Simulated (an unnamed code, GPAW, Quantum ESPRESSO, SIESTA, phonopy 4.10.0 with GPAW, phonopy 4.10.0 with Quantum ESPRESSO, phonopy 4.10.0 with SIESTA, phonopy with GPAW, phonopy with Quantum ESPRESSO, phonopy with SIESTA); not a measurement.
# SrLiH3 (Pm-3m): modes at Γ in several programs

Wanted: relaxed cell and Γ modes of SrLiH3 (Pm-3m), from more than one program.

Program: Quantum ESPRESSO 7.5. Level of theory: DFT LDA, plane waves, GBRV ultrasoft pseudopotentials (first level). Results are calculated unless marked as measured.

Most raw output is cut from this account.

The structure was built from a prototype and need not be the compound's stable phase.

**1. The starting structure**

The structure is cubic, space group Pm-3m (No. 221). Conventional cell: a = 4.959 Å, b = 4.959 Å, c = 4.959 Å, α = 90.00°, β = 90.00°, γ = 90.00°. Li has 12 H at 3.51 Å nearest. Nearest to Sr lie 6 H at 2.48 Å. Nearest to H lie 2 Sr at 2.48 Å. Farther neighbours are not listed.

As a file:

```cif
data_structure
_symmetry_space_group_name_H-M 'Pm-3m'
_symmetry_Int_Tables_number 221
_cell_length_a 4.9588
_cell_length_b 4.9588
_cell_length_c 4.9588
_cell_angle_alpha 90.000
_cell_angle_beta 90.000
_cell_angle_gamma 90.000
_cell_volume 121.94
loop_
_atom_site_label
_atom_site_type_symbol
_atom_site_symmetry_multiplicity
_atom_site_Wyckoff_symbol
_atom_site_fract_x
_atom_site_fract_y
_atom_site_fract_z
_atom_site_occupancy
Li1 Li 1 a 0.00000 0.00000 0.00000 1
Sr1 Sr 1 b 0.50000 0.50000 0.50000 1
H1 H 3 c 0.50000 0.50000 0.00000 1
```

**2. A first look**

A cheap run with smearing and empty bands tells whether the crystal has a gap, which sets the smearing width and the k meshes later on.

This step: DFT LDA, scalar-relativistic, plane waves, PAW; PAW set soft_1 (unnamed code).

The input, input.yaml:

```yaml
crystal:
  lattice:
    - [4.9588, 0.0, 0.0]
    - [0.0, 4.9588, 0.0]
    - [0.0, 0.0, 4.9588]
  atoms:
    - { symbol: Li, position: [0.0, 0.0, 0.0] }
    - { symbol: Sr, position: [0.5, 0.5, 0.5] }
    - { symbol: H, position: [0.5, 0.5, 0.0] }
    - { symbol: H, position: [0.5, 0.0, 0.5] }
    - { symbol: H, position: [0.0, 0.5, 0.5] }
kpoints:
  mp_grid: { grid: [4, 4, 4] }
hamiltonian:
  xc: lda
  pseudopotentials: { kind: paw, paw: { folder: soft_1 }, xc_functional: pbe }
scf:
  occupations: { method: gaussian, width: 0.1 }
output:
  forces: true
  stress: true
  eigenvalues: true
```

Run with:

```console
$ dft run input.yaml --threads 4 --pin off --max-ram 9216MiB --backend cpu --events-out ev --progress --plain --runs-dir out
```

Elapsed: 0.55 s, on 4 threads of Arm Neoverse V1, shared host; peak memory 0.31 GiB; 1.5 s of CPU time.

Worked out from the results:

* pressure: -3.886 GPa
* gap on the k-mesh: 1.877 eV
* volume per atom: 24.39 Å³

A gap of 1.9 eV opens on this mesh, so the crystal is taken as an insulator; the start stands at -3.9 GPa.

**3. Relaxing the cell, Quantum ESPRESSO LDA**

A level has its own equilibrium cell, which is sought here; levels that aren't relaxed below take the first one's cell. Plane waves with GBRV ultrasoft potentials: the basis doesn't move with the atoms and converges with the cutoff.

This step: DFT LDA, plane waves, GBRV ultrasoft pseudopotentials (Quantum ESPRESSO 7.5).

The input, relax.py:

```python
import os
import numpy as np
from ase.io import read, write
from ase.calculators.espresso import Espresso, EspressoProfile
from ase.constraints import FixSymmetry
from ase.optimize import BFGS
from ase.filters import FrechetCellFilter

def calculator(label):
    return Espresso(profile=EspressoProfile(command='mpirun -n 4 pw.x -nk 4', pseudo_dir=os.path.abspath('pseudo')), directory=label,
                    pseudopotentials={'Li': 'Li.upf', 'Sr': 'Sr.upf', 'H': 'H.upf'}, kpts=(6, 6, 6),
                    input_data=dict(ecutwfc=61.0, ecutrho=366.0, occupations='smearing', smearing='gaussian', degauss=0.002, conv_thr=1e-10,
                                    mixing_beta=0.7, electron_maxstep=200, tprnfor=True, tstress=True, disk_io='none'))

atoms = read('POSCAR')
atoms.set_constraint(FixSymmetry(atoms, symprec=1e-3))
atoms.calc = calculator('relax')
opt = BFGS(FrechetCellFilter(atoms), trajectory='relax.traj')
if not opt.run(fmax=0.002, steps=80):
    raise RuntimeError('relaxation not converged')
print('cell', atoms.cell.cellpar().round(4), 'volume per atom', round(atoms.get_volume() / len(atoms), 4))
```

The input, POSCAR:

```
Li Sr H 
 1.0000000000000000
     4.9588000000000001    0.0000000000000000    0.0000000000000000
     0.0000000000000000    4.9588000000000001    0.0000000000000000
     0.0000000000000000    0.0000000000000000    4.9588000000000001
 Li  Sr  H  
   1   1   3
Direct
  0.0000000000000000  0.0000000000000000  0.0000000000000000
  0.5000000000000000  0.5000000000000000  0.5000000000000000
  0.5000000000000000  0.5000000000000000  0.0000000000000000
  0.5000000000000000  0.0000000000000000  0.5000000000000000
  0.0000000000000000  0.5000000000000000  0.5000000000000000
```

Run with:

```console
$ python relax.py
```

The steps of the relaxation:

| step | energy less that of the first step (eV) | volume (Å³) |
| --- | --- | --- |
| 1 | 0.0000 | 121.94 |
| 2 | -0.0149 | 121.32 |
| 3 | -0.2950 | 107.60 |
| 4 | -0.4148 | 95.43 |
| 5 | -0.4167 | 93.60 |
| 6 | -0.4168 | 93.80 |

| conventional cell, symmetrised | before | after | change |
| --- | --- | --- | --- |
| a (Å) | 4.959 | 4.544 | -8.4 % |
| b (Å) | 4.959 | 4.544 | -8.4 % |
| c (Å) | 4.959 | 4.544 | -8.4 % |
| volume (Å³/atom) | 24.39 | 18.76 | -23.1 % |

Final coordinates:

```
CELL_PARAMETERS angstrom
4.54360 0.00000 0.00000
0.00000 4.54360 0.00000
0.00000 0.00000 4.54360
ATOMIC_POSITIONS crystal
Li 0.00000 0.00000 0.00000
Sr 0.50000 0.50000 0.50000
H 0.50000 0.50000 0.00000
H 0.50000 0.00000 0.50000
H 0.00000 0.50000 0.50000
```

Numbers from this step:

| Property | Result |
| --- | --- |
| volume per atom | 18.76 Å³ |

The cutoff is raised for this step, since the stress converges more slowly than the forces and a low one would shrink the cell.

**4. Forces on displaced atoms, Quantum ESPRESSO LDA (own cell)**

At the zone centre all cells move alike, so single atoms of the unit cell are moved, by 0.02 Å along the few directions that symmetry leaves unlike.

The input, forces.py:

```python
import os
import numpy as np
from ase.io import read, write
from ase.calculators.espresso import Espresso, EspressoProfile
from glob import glob

def calculator(label):
    return Espresso(profile=EspressoProfile(command='mpirun -n 4 pw.x -nk 4', pseudo_dir=os.path.abspath('pseudo')), directory=label,
                    pseudopotentials={'Li': 'Li.upf', 'Sr': 'Sr.upf', 'H': 'H.upf'}, kpts=(6, 6, 6),
                    input_data=dict(ecutwfc=45.0, ecutrho=270.0, occupations='smearing', smearing='gaussian', degauss=0.002, conv_thr=1e-10,
                                    mixing_beta=0.7, electron_maxstep=200, tprnfor=True, tstress=False, disk_io='none'))

forces = []
for name in sorted(glob('POSCAR-*')):
    atoms = read(name, format='vasp')
    atoms.calc = calculator(name.replace('POSCAR', 'disp'))
    forces.append(atoms.get_forces())
    print(name, 'energy', round(atoms.get_potential_energy(), 6), 'eV  largest force', round(float(abs(forces[-1]).max()), 5), 'eV/A', flush=True)
np.save('forces.npy', np.array(forces))
```

The input, POSCAR:

```
Li Sr H 
 1.0000000000000000
     4.5435953000000016    0.0000000000000000    0.0000000000000000
     0.0000000000000000    4.5435953000000016    0.0000000000000000
     0.0000000000000000    0.0000000000000000    4.5435953000000016
 Li  Sr  H  
   1   1   3
Direct
  0.0000000000000000  0.0000000000000000  0.0000000000000000
  0.5000000000000000  0.5000000000000000  0.5000000000000000
  0.5000000000000000  0.5000000000000000  0.0000000000000000
  0.5000000000000000  0.0000000000000000  0.5000000000000000
  0.0000000000000000  0.5000000000000000  0.5000000000000000
```

The input, displace.py:

```python
import phonopy
from phonopy.interface.calculator import read_crystal_structure, write_supercells_with_displacements

cell, info = read_crystal_structure('POSCAR', interface_mode='vasp')
ph = phonopy.Phonopy(cell, supercell_matrix=[1, 1, 1], primitive_matrix='P')
ph.generate_displacements(distance=0.02)
write_supercells_with_displacements('vasp', ph.supercell, ph.supercells_with_displacements)
ph.save('phonopy_disp.yaml')
print(len(ph.supercells_with_displacements), 'displaced supercells of', len(ph.supercell), 'atoms')
```

Run with:

```console
$ python displace.py
$ python forces.py
```

The largest force components lie between 0.016 and 0.14 eV/Å. The forces are taken at 45 Ry, well under the cutoff of the relaxation, so they carry a larger basis error.

**5. Force constants by phonopy, Quantum ESPRESSO LDA (own cell)**

Forces over shifts give the constants, symmetry fills in the rest, and the drift of the forces is removed so that the acoustic modes vanish at Γ.

The input, phonons.py:

```python
import numpy as np
import phonopy

ph = phonopy.load('phonopy_disp.yaml', produce_fc=False, is_nac=False)
f = np.load('forces.npy')
ph.forces = f - f.mean(axis=1, keepdims=True)
ph.produce_force_constants()
ph.symmetrize_force_constants()
ph.run_qpoints([[0, 0, 0]])
print('THz', np.round(ph.qpoints.frequencies[0], 3))
ph.set_irreps([0, 0, 0], degeneracy_tolerance=0.05)
ph.show_irreps()
```

Run with:

```console
$ python phonons.py
```

Numbers from this step:

* highest optical zone-centre mode (no LO-TO term): 1334 cm⁻¹
* lowest optical zone-centre mode: -448.5 cm⁻¹

No LO-TO term; unit eigenvectors of the mass-weighted matrix. Modes at Γ, with each element's share of the kinetic energy (negative means imaginary):

| mode | frequency (cm⁻¹) | symmetry | Li % | Sr % | H % |
| --- | --- | --- | --- | --- | --- |
| 1 | -448.5 | T2u | 0 | 0 | 100 |
| 2 | -448.5 | T2u | 0 | 0 | 100 |
| 3 | -448.5 | T2u | 0 | 0 | 100 |
| 4 | -443.9 | T1u | 29 | 0 | 71 |
| 5 | -443.9 | T1u | 29 | 0 | 71 |
| 6 | -443.9 | T1u | 29 | 0 | 71 |
| 7 | 0.0 | T1u | 7 | 90 | 3 |
| 8 | 0.0 | T1u | 7 | 90 | 3 |
| 9 | 0.0 | T1u | 7 | 90 | 3 |
| 10 | 231.3 | T1u | 64 | 9 | 27 |
| 11 | 231.3 | T1u | 64 | 9 | 27 |
| 12 | 231.3 | T1u | 64 | 9 | 27 |
| 13 | 1334.3 | T1u | 0 | 1 | 99 |
| 14 | 1334.3 | T1u | 0 | 1 | 99 |
| 15 | 1334.3 | T1u | 0 | 1 | 99 |

Displacements in mode 2 (-448.5 cm⁻¹), the largest set to 1:
```
Li1  0.00  0.00  0.00
Sr2  0.00  0.00  0.00
H3  -0.08 -1.00  0.00
H4   0.08  0.00  0.78
H5   0.00  1.00 -0.78
```

Displacements in mode 10 (231.3 cm⁻¹), the largest set to 1:
```
Li1  0.08  0.83  0.06
Sr2 -0.01 -0.09 -0.01
H3   0.10  1.00  0.00
H4   0.10 -0.02  0.07
H5   0.00  1.00  0.07
```

The lowest optical mode at Γ is imaginary, 448i cm⁻¹.

**6. Displaced cells, GPAW LDA**

Plane waves don't move with the atoms and converge with the cutoff; the PAW setups add fixed atomic parts.

This step: DFT LDA, scalar-relativistic, plane waves, GPAW PAW setups (GPAW 26.7.0).

The input, forces.py:

```python
import os
import numpy as np
from ase.io import read, write
from gpaw import GPAW, PW, FermiDirac
from glob import glob
from ase.parallel import parprint, world

def calculator(label):
    return GPAW(mode=PW(650), xc='LDA', kpts={'size': (6, 6, 6), 'gamma': True}, occupations=FermiDirac(0.01),
                convergence={'forces': 1e-4, 'density': 1e-7}, maxiter=200, txt=label + '.txt')

forces = []
for name in sorted(glob('POSCAR-*')):
    atoms = read(name, format='vasp')
    atoms.calc = calculator(name.replace('POSCAR', 'disp'))
    forces.append(atoms.get_forces())
    parprint(name, 'energy', round(atoms.get_potential_energy(), 6), 'eV  largest force', round(float(abs(forces[-1]).max()), 5), 'eV/A', flush=True)
if world.rank == 0:
    np.save('forces.npy', np.array(forces))
```

POSCAR is that of step 4.

displace.py is that of step 4.

Run with:

```console
$ python displace.py
$ mpirun -n 4 gpaw python forces.py
```

Numbers from this step:

| Property | Result |
| --- | --- |
| net force left over, by displaced cell | 0, 0, 0 eV/Å |

The largest force components lie between 0.016 and 0.15 eV/Å.

**7. From forces to phonons, GPAW LDA**

phonons.py is that of step 5.

Run with:

```console
$ python phonons.py
```

Numbers from this step:

| Item | Value |
| --- | --- |
| highest optical zone-centre mode (no LO-TO term) | 1342 cm⁻¹ |
| lowest optical zone-centre mode | -448.8 cm⁻¹ |

No LO-TO term; unit eigenvectors of the mass-weighted matrix. Modes at Γ, with each element's share of the kinetic energy (negative means imaginary):

| mode | frequency (cm⁻¹) | symmetry | Li % | Sr % | H % |
| --- | --- | --- | --- | --- | --- |
| 1 | -448.8 | T2u | 0 | 0 | 100 |
| 2 | -448.8 | T2u | 0 | 0 | 100 |
| 3 | -448.8 | T2u | 0 | 0 | 100 |
| 4 | -443.7 | T1u | 29 | 0 | 71 |
| 5 | -443.7 | T1u | 29 | 0 | 71 |
| 6 | -443.7 | T1u | 29 | 0 | 71 |
| 7 | 0.0 | T1u | 7 | 90 | 3 |
| 8 | 0.0 | T1u | 7 | 90 | 3 |
| 9 | 0.0 | T1u | 7 | 90 | 3 |
| 10 | 230.6 | T1u | 64 | 9 | 27 |
| 11 | 230.6 | T1u | 64 | 9 | 27 |
| 12 | 230.6 | T1u | 64 | 9 | 27 |
| 13 | 1342.2 | T1u | 0 | 1 | 99 |
| 14 | 1342.2 | T1u | 0 | 1 | 99 |
| 15 | 1342.2 | T1u | 0 | 1 | 99 |

The highest optical mode goes from 1334 cm⁻¹ in the first level to 1342 cm⁻¹ in the same cell.

**8. The two compared: Quantum ESPRESSO LDA GBRV ultrasoft 45 (own cell) and GPAW LDA 650**

Both runs label their modes, so like is set beside like.

Worked out from the results:

```
root-mean-square difference : 3.97 cm⁻¹
largest difference          : 7.9 cm⁻¹
```

Optical modes, paired by symmetry label. Frequencies side by side, by row:

| q (reciprocal lattice) | mode | Quantum ESPRESSO LDA GBRV ultrasoft 45 (own cell) (cm⁻¹) | GPAW LDA 650 (cm⁻¹) |
| --- | --- | --- | --- |
| 0 0 0 | 1 | -448.5 | -448.8 |
| 0 0 0 | 2 | -448.5 | -448.8 |
| 0 0 0 | 3 | -448.5 | -448.8 |
| 0 0 0 | 4 | -443.9 | -443.7 |
| 0 0 0 | 5 | -443.9 | -443.7 |
| 0 0 0 | 6 | -443.9 | -443.7 |
| 0 0 0 | 10 | 231.3 | 230.6 |
| 0 0 0 | 11 | 231.3 | 230.6 |
| 0 0 0 | 12 | 231.3 | 230.6 |
| 0 0 0 | 13 | 1334 | 1342 |
| 0 0 0 | 14 | 1334 | 1342 |
| 0 0 0 | 15 | 1334 | 1342 |

The largest difference on the solved modes is 7.9 cm⁻¹, 0.59 % of the first level's highest frequency, on a mode that goes from 1334 to 1342 cm⁻¹.

**9. Forces on displaced atoms, SIESTA LDA DZP**

Strictly confined atomic orbitals (DZP) keep the basis small; forces then carry an error of the basis and a ripple from the real-space grid.

This step: DFT LDA, numerical atomic orbitals (DZP), PseudoDojo norm-conserving pseudopotentials converted to PSML (SIESTA 5.4.2).

The input, forces.py:

```python
import os
import numpy as np
from ase.io import read, write
from ase.units import Rydberg
from ase.calculators.siesta import Siesta
from ase.calculators.siesta.parameters import Species
from glob import glob

def calculator(label):
    return Siesta(label='siesta', directory=label, command='mpirun -n 4 siesta < PREFIX.fdf > PREFIX.out', xc='PW92', basis_set='DZP',
                  energy_shift=0.01 * Rydberg, mesh_cutoff=800 * Rydberg, spin='non-polarized', pseudo_path=os.path.abspath('pseudo'), symlink_pseudos=True,
                  species=[Species(symbol=e, basis_set='DZP', pseudopotential=e + '.psml') for e in ['Li', 'Sr', 'H']],
                  fdf_arguments={'kgrid.MonkhorstPack': ['6 0 0 0.0', '0 6 0 0.0', '0 0 6 0.0'], 'SCF.DM.Tolerance': 1e-6, 'MaxSCFIterations': 200, 'SCF.MustConverge': True,
                                 'ElectronicTemperature': '0.01 eV', 'SCF.Mixer.Weight': 0.2, 'SCF.Mixer.History': 8, 'Diag.ParallelOverK': True, 'PAO.Polarization.NonPerturbative': True,
                                 'Grid.CellSampling': ['0.5 0.5 0.0', '0.5 0.0 0.5', '0.0 0.5 0.5']})

forces = []
for name in sorted(glob('POSCAR-*')):
    atoms = read(name, format='vasp')
    atoms.calc = calculator(name.replace('POSCAR', 'disp'))
    forces.append(atoms.get_forces())
    print(name, 'energy', round(atoms.get_potential_energy(), 6), 'eV  largest force', round(float(abs(forces[-1]).max()), 5), 'eV/A', flush=True)
np.save('forces.npy', np.array(forces))
```

POSCAR is that of step 6.

displace.py is that of step 6.

Run with:

```console
$ python displace.py
$ python forces.py
```

Worked out from the results:

| Quantity | Value |
| --- | --- |
| net force left over, by displaced cell | 0, 1.70e-4, 2.00e-5 eV/Å |

The largest force components lie between 0.017 and 0.20 eV/Å.

**10. From forces to phonons, SIESTA LDA DZP**

phonons.py is that of step 7.

Run with:

```console
$ python phonons.py
```

Worked out from the results:

```yaml
highest_optical_zone_centre_mode_no_lo_to_term: 1604 cm⁻¹
lowest_optical_zone_centre_mode: -385.3 cm⁻¹
```

No LO-TO term; unit eigenvectors of the mass-weighted matrix. Modes at Γ, with each element's share of the kinetic energy (negative means imaginary):

| mode | frequency (cm⁻¹) | symmetry | Li % | Sr % | H % |
| --- | --- | --- | --- | --- | --- |
| 1 | -385.3 | T1u | 39 | 0 | 61 |
| 2 | -385.3 | T1u | 39 | 0 | 61 |
| 3 | -385.3 | T1u | 39 | 0 | 61 |
| 4 | -380.7 | T2u | 0 | 0 | 100 |
| 5 | -380.7 | T2u | 0 | 0 | 100 |
| 6 | -380.7 | T2u | 0 | 0 | 100 |
| 7 | 0.0 | T1u | 7 | 90 | 3 |
| 8 | 0.0 | T1u | 7 | 90 | 3 |
| 9 | 0.0 | T1u | 7 | 90 | 3 |
| 10 | 271.1 | T1u | 54 | 9 | 37 |
| 11 | 271.1 | T1u | 54 | 9 | 37 |
| 12 | 271.1 | T1u | 54 | 9 | 37 |
| 13 | 1603.9 | T1u | 0 | 1 | 99 |
| 14 | 1603.9 | T1u | 0 | 1 | 99 |
| 15 | 1603.9 | T1u | 0 | 1 | 99 |

Displacements in mode 3 (-385.3 cm⁻¹), the largest set to 1:
```
Li1  0.03 -0.11  0.43
Sr2  0.00  0.00 -0.01
H3  -0.07  0.24 -0.07
H4  -0.07  0.02 -1.00
H5  -0.01  0.24 -1.00
```

Displacements in mode 15 (1603.9 cm⁻¹), the largest set to 1:
```
Li1  0.00  0.00  0.00
Sr2  0.00 -0.01  0.00
H3   0.00 -0.03  0.39
H4   0.00  1.00 -0.01
H5   0.00 -0.03 -0.01
```

The highest optical mode goes from 1334 cm⁻¹ in the first level to 1604 cm⁻¹ in the same cell.

**11. The two compared: Quantum ESPRESSO LDA GBRV ultrasoft 45 (own cell) and SIESTA LDA DZP**

Numbers from this step:

```
root-mean-square difference : 143.4 cm⁻¹
largest difference          : 269.6 cm⁻¹
```

Optical modes, paired by symmetry label. Frequencies side by side, by row:

| q (reciprocal lattice) | mode | Quantum ESPRESSO LDA GBRV ultrasoft 45 (own cell) (cm⁻¹) | SIESTA LDA DZP (cm⁻¹) |
| --- | --- | --- | --- |
| 0 0 0 | 1 | -448.5 | -380.7 |
| 0 0 0 | 2 | -448.5 | -380.7 |
| 0 0 0 | 3 | -448.5 | -380.7 |
| 0 0 0 | 4 | -443.9 | -385.3 |
| 0 0 0 | 5 | -443.9 | -385.3 |
| 0 0 0 | 6 | -443.9 | -385.3 |
| 0 0 0 | 10 | 231.3 | 271.1 |
| 0 0 0 | 11 | 231.3 | 271.1 |
| 0 0 0 | 12 | 231.3 | 271.1 |
| 0 0 0 | 13 | 1334 | 1604 |
| 0 0 0 | 14 | 1334 | 1604 |
| 0 0 0 | 15 | 1334 | 1604 |

The largest difference on the solved modes is 269.6 cm⁻¹, 20 % of the first level's highest frequency, on a mode that goes from 1334 to 1604 cm⁻¹.

**12. The ladder**

Results are set side by side.

Optical modes at the zone centre, no LO-TO term. Levels:

| level | volume (Å³/atom) | highest (cm⁻¹) | median (cm⁻¹) | lowest optical (cm⁻¹) | imaginary modes |
| --- | --- | --- | --- | --- | --- |
| Quantum ESPRESSO LDA GBRV ultrasoft 45 (own cell) | 18.76 | 1334 | -106.3 | -448.5 | 6 |
| GPAW LDA 650 | 18.76 | 1342 | -106.6 | -448.8 | 6 |
| SIESTA LDA DZP | 18.76 | 1604 | -54.8 | -385.3 | 6 |

The highest mode spans 1334.3 to 1603.9 cm⁻¹ over the rows.

**13. Summary of results**

| Quantity | Value |
| --- | --- |
| space group after relaxation | Pm-3m |
| highest and lowest optical mode, Quantum ESPRESSO LDA GBRV ultrasoft 45 (own cell) | 1334 and -448 cm⁻¹ |
| highest and lowest optical mode, GPAW LDA 650 | 1342 and -449 cm⁻¹ |
| highest and lowest optical mode, SIESTA LDA DZP | 1604 and -385 cm⁻¹ |
| highest optical zone-centre mode (no LO-TO term) (first level) | 1334 cm⁻¹ |

What this shows: With Quantum ESPRESSO LDA the optical modes of SrLiH3 at the zone centre run from 448i to 1334 cm⁻¹, so the structure is a saddle point at this level. Without the LO-TO term the highest polar mode is the transverse one. In the first level's cell, GPAW LDA 650 misses Quantum ESPRESSO LDA GBRV ultrasoft 45 by 0.30 %, and SIESTA LDA DZP, the farthest, misses it by 11 % of its highest frequency (root mean square). GPAW LDA 650 and SIESTA LDA DZP stand 10 % apart by the same measure. Imaginary modes count as negative numbers here; near zero a small change of the force constants moves a frequency far, so these shares overstate differences in soft modes and another measure could rank the levels otherwise. Every level has imaginary modes at the zone centre, so this structure is a saddle point. No LO-TO term was added to the displaced-cell results, so polar modes near Γ lack their splitting. These are harmonic frequencies at zero temperature: anharmonic shifts and linewidths and thermal expansion are left out. The unnamed code's run uses PAW files made for PBE under another functional. The structure is a hypothetical one, built on a prototype.

[Host names and launcher messages were left out of these logs when they were recorded.]

[Logs are printed without paths, hosts, clocks, repeated set-up lines and the standing remarks that a program may print on its own settings, such as how far it seeks lower states.]

[Hosts, paths, dates, database ids (printed as entryN), source tags and the programs' standing remarks are cut or masked in the printed files.]
